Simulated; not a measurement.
**What other settings do to the phonons of NiSe2 monolayer (2H)**

Which inputs matter for the phonons of NiSe2 monolayer (2H), and which break the run?

Main program and level: unnamed code; DFT LDA, scalar-relativistic, plane waves, PAW; PAW set soft_1.

Report form: the programs' logs are mostly left out.

## 1. The structure

The cell holds 3 atoms: 1 Ni and 2 Se. Its edges and angles: a = 3.345 Å, b = 3.345 Å, c = 30.460 Å, α = 90.0°, β = 90.0°, γ = 120.0°. It derives from NiSe2. Vacuum lies along c.

## 2. Linear response at the zone centre

The cell comes from relaxations at this level that are not shown. The zone centre comes first: it holds the modes that light can see, as far as symmetry allows. No field response is asked, since the mesh shows no gap.

input.yaml

```yaml
crystal:
  lattice:
    - [3.3451446579, 0.0, 0.0]
    - [-1.672572329, 2.8969802531, 0.0]
    - [0.0, 0.0, 30.46]
  atoms:
    - { symbol: Ni, position: [0.3333333333, 0.6666666667, 0.3282994091] }
    - { symbol: Se, position: [0.6666666667, 0.3333333333, 0.3723234371] }
    - { symbol: Se, position: [0.6666666667, 0.3333333333, 0.2842753811] }
  periodic: [true, true, false]
kpoints:
  mp_grid: { grid: [18, 18, 1] }
hamiltonian:
  xc: lda
  pseudopotentials: { kind: paw, paw: { folder: soft_1 }, xc_functional: pbe }
scf:
  occupations: { method: methfessel_paxton, width: 0.2 }
output:
  eigenvalues: true
phonons:
  method: dfpt
```

Started as:

```
> dft run input.yaml --threads 4 --pin off --max-ram 16384MiB --backend cpu --events-out ev --progress --plain --runs-dir out
```

Elapsed: 4 min, on 4 threads of Arm Neoverse V1, shared host; peak memory 2.6 GiB.

This run has no spin polarisation, although Ni can carry a moment.

This step gave:

| Item | Value |
| --- | --- |
| gap on the k-mesh | 0 eV |
| sum-rule residual before enforcement | 5.23e-5 eV/Å² |
| point group | -6m2 |
| area per atom | 3.23 Å² |
| highest optical mode at the zone centre (no LO-TO term) | 231.3 cm⁻¹ |
| lowest optical zone-centre mode | 131.8 cm⁻¹ |

Patterns of degenerate modes are one choice out of their space. Modes at Γ, with each element's share of the kinetic energy:

| mode | frequency (cm⁻¹) | symmetry | Ni % | Se % |
| --- | --- | --- | --- | --- |
| 1 | 0.0 | acoustic | 27 | 73 |
| 2 | 0.0 | acoustic | 27 | 73 |
| 3 | 0.0 | acoustic | 27 | 73 |
| 4 | 131.8 | E'' | 0 | 100 |
| 5 | 131.8 | E'' | 0 | 100 |
| 6 | 183.6 | A1' | 0 | 100 |
| 7 | 216.9 | A2'' | 73 | 27 |
| 8 | 231.3 | E' | 73 | 27 |
| 9 | 231.3 | E' | 73 | 27 |

Displacements in mode 5 (131.8 cm⁻¹), the largest set to 1:
```
Ni1  0.00  0.00  0.00
Se2 -0.31 -1.00  0.00
Se3  0.31  1.00  0.00
```

Displacements in mode 6 (183.6 cm⁻¹), the largest set to 1:
```
Ni1  0.00  0.00  0.00
Se2  0.00  0.00  1.00
Se3  0.00  0.00 -1.00
```

Before it was imposed, the acoustic sum rule was missed by 5.2e-5 eV/Å². Small misses are needed for a sound result but don't prove that mesh and cutoff are converged. The lowest optical mode is real, 132 cm⁻¹.

## 3. Response at finite wavevector

Stability and thermal properties need the whole zone. Linear response on a 4×4×1 q mesh gives force constants as far as a supercell of that size would.

input.yaml, as its differences from that of step 2:

```diff
@@ -11,3 +11,3 @@
 kpoints:
-  mp_grid: { grid: [18, 18, 1] }
+  mp_grid: { grid: [20, 20, 1] }
 hamiltonian:
@@ -21 +21,10 @@
   method: dfpt
+  qmesh: [4, 4, 1]
+  temperatures: { t_max: 1000, t_step: 50 }
+  qpath:
+    path:
+      - [0.0, 0.0, 0.0]
+      - [0.5, 0.0, 0.0]
+      - [0.33333333, 0.33333333, 0.0]
+      - [0.0, 0.0, 0.0]
+    npoints: 10
```

Run time: 27 min. Hardware: 4 threads; peak memory 6.5 GiB; 1.8 h of CPU time.

This step gave:

```
sum-rule residual before enforcement                    : 1.96e-5 eV/Å²
lowest frequency on the path                            : -4.021 cm⁻¹
highest frequency on the path or at a solved wavevector : 256.3 cm⁻¹
highest optical mode at the zone centre (no LO-TO term) : 232.1 cm⁻¹
lowest optical zone-centre mode                         : 132.0 cm⁻¹
lowest mode on the q mesh (acoustic modes at Γ apart)   : 35.03 cm⁻¹
```

Frequencies (cm⁻¹) solved at each irreducible wavevector; negative means imaginary. Frequencies by wavevector, by row:

| q in reciprocal lattice units | star | mode 1 | mode 2 | mode 3 | mode 4 | mode 5 | mode 6 | mode 7 | mode 8 | mode 9 |
| --- | --- | --- | --- | --- | --- | --- | --- | --- | --- | --- |
| 0 0 0 | 1 | 0 | 0 | 0 | 132 | 132 | 192.9 | 218.8 | 232.1 | 232.1 |
| 0 0.25 0 | 6 | 35 | 56.9 | 65 | 122.3 | 145 | 149.6 | 214.1 | 221.8 | 223 |
| 0 -0.5 0 | 3 | 55.6 | 63.5 | 87 | 132.2 | 140.4 | 145.9 | 221 | 232.2 | 254.5 |
| 0.25 0.25 0 | 6 | 52 | 64.4 | 76 | 126.3 | 146.4 | 149.7 | 200.9 | 227.7 | 255.2 |

Symmetry leaves 4 wavevectors to solve. The lowest mode among them, the acoustic zeros apart, lies at q = (0, 0.25, 0) and is real, 35.0 cm⁻¹.

## 4. Test: a path without a q mesh

The change under test: a path without a q mesh. Against the base run the input also has a 18×18×1 k mesh and a cap on SCF iterations.

This step: DFT LDA, scalar-relativistic, plane waves, PAW.

input.yaml, the sections that differ from step 3:

```yaml
kpoints:
  mp_grid: { grid: [18, 18, 1] }
scf:
  occupations: { method: methfessel_paxton, width: 0.2 }
  max_iter: 70
phonons:
  method: dfpt
  qpath: { path: [[0, 0, 0], [0.5, 0, 0]], npoints: 10 }
# crystal, hamiltonian, output: as in step 3
```

Wall time 0.03 s (4 threads); peak memory 0.033 GiB.

The input was rejected at the start.

The program's message: “Error: invalid value for `phonons.qpath`: set with method: dfpt but no qmesh — the dispersion is interpolated from the force constants that qmesh's solves give; without qmesh the run has at most the z …”

The fault put into the input: a path without a q mesh.

## 5. Test: a typed displacement of 0.002 Å

The change under test: a typed displacement of 0.002 Å. A short step drowns in force noise and a long one picks up anharmonic terms. Against the base run the input also has finite displacements, to which this key belongs, in place of linear response, in a 2×2×1 supercell and a 18×18×1 k mesh.

This step: DFT LDA, scalar-relativistic, plane waves, PAW; PAW set soft_1.

input.yaml, the sections that differ from step 4:

```yaml
scf:
  occupations: { method: methfessel_paxton, width: 0.2 }
phonons:
  method: fd
  supercell: [2, 2, 1]
  temperatures: { t_max: 1000, t_step: 50 }
  qpath:
    path:
      - [0.0, 0.0, 0.0]
      - [0.5, 0.0, 0.0]
      - [0.33333333, 0.33333333, 0.0]
      - [0.0, 0.0, 0.0]
    npoints: 10
  amplitude: 0.002
# crystal, kpoints, hamiltonian, output: as in step 4
```

Elapsed: 8 min, on 4 threads; peak memory 4.7 GiB.

This step gave:

```
atoms in the supercell                                  : 12
sum-rule residual before enforcement                    : 0.006564 eV/Å²
lowest frequency on the path                            : 0 cm⁻¹
highest frequency on the path or at a solved wavevector : 254.8 cm⁻¹
mean frequency                                          : 144.7 cm⁻¹
highest optical mode at the zone centre (no LO-TO term) : 231.3 cm⁻¹
lowest optical zone-centre mode                         : 131.7 cm⁻¹
zero-point energy per atom                              : 26.9 meV
heat capacity at 300 K                                  : 23.74 J/(mol atoms K)
vibrational entropy at 300 K                            : 38.63 J/(mol atoms K)
```

Patterns of degenerate modes are one choice out of their space. The modes at Γ (shares of kinetic energy by element, %):

| mode | frequency (cm⁻¹) | symmetry | Ni % | Se % |
| --- | --- | --- | --- | --- |
| 1 | 0.0 | acoustic | 27 | 73 |
| 2 | 0.0 | acoustic | 27 | 73 |
| 3 | 0.0 | acoustic | 27 | 73 |
| 4 | 131.7 | E'' | 0 | 100 |
| 5 | 131.7 | E'' | 0 | 100 |
| 6 | 183.6 | A1' | 0 | 100 |
| 7 | 216.9 | A2'' | 73 | 27 |
| 8 | 231.3 | E' | 73 | 27 |
| 9 | 231.3 | E' | 73 | 27 |

With finite displacements and a typed displacement of 0.002 Å in place of linear response, the modes at Γ move by up to 0.1 cm⁻¹.

## 6. Test: listed wavevectors

The change under test: listed wavevectors. Wavevectors can be solved one by one, with no interpolation. Against the base run the input also has a 18×18×1 k mesh.

input.yaml, the sections that differ from step 5:

```yaml
phonons:
  method: dfpt
  qpoints: [[0.5, 0, 0], [0.5, 0.5, 0], [0.25, 0, 0]]
# crystal, kpoints, hamiltonian, scf, output: as in step 5
```

Wall time 60 s (4 threads); peak memory 1.8 GiB.

The run ended with an error after its SCF cycle had converged; no result of it is taken.

The program's message: “the 18x18x1 k mesh cannot serve 1 of the 3 requested q, among them q = (0.25, 0, 0) of phonons.qpoints (the mesh's divisions times q: (4.5, 0, 0)), which it misses, and this state has partly filled ba …”

## 7. What came out

```
highest optical mode at the zone centre (no LO-TO term), base                            : 232 cm⁻¹
lowest optical zone-centre mode, base                                                    : 132 cm⁻¹
highest optical mode at the zone centre (no LO-TO term), a typed displacement of 0.002 Å : 231 cm⁻¹
lowest optical zone-centre mode, a typed displacement of 0.002 Å                         : 132 cm⁻¹
```

**Reading.** With a path without a q mesh the run was refused at the start: a path without a q mesh. With finite displacements and a typed displacement of 0.002 Å in place of linear response, the modes at Γ move by up to 0.1 cm⁻¹. With listed wavevectors the run ended with an error. With no gap, or one that is small against the smearing, the frequencies hang on the k mesh and the smearing, most of all near Kohn anomalies. The phonon runs are without spin polarisation, although Ni often carries a moment. In a sheet or slab the interpolated bending branch near Γ is rough, since the rotational sum rule isn't imposed. The PAW files were made for PBE and serve the other functionals too. The starting cell was built on a prototype and not taken from a measurement. These are harmonic frequencies at zero temperature: anharmonic shifts, linewidths and thermal expansion are left out.

[Logs are printed without paths, hosts, clocks, repeated set-up lines and the standing remarks that a program may print on its own settings, such as how far it seeks lower states.]

[Hosts, paths, dates, database ids (printed as entryN), source tags and the programs' standing remarks are cut or masked in the printed files.]
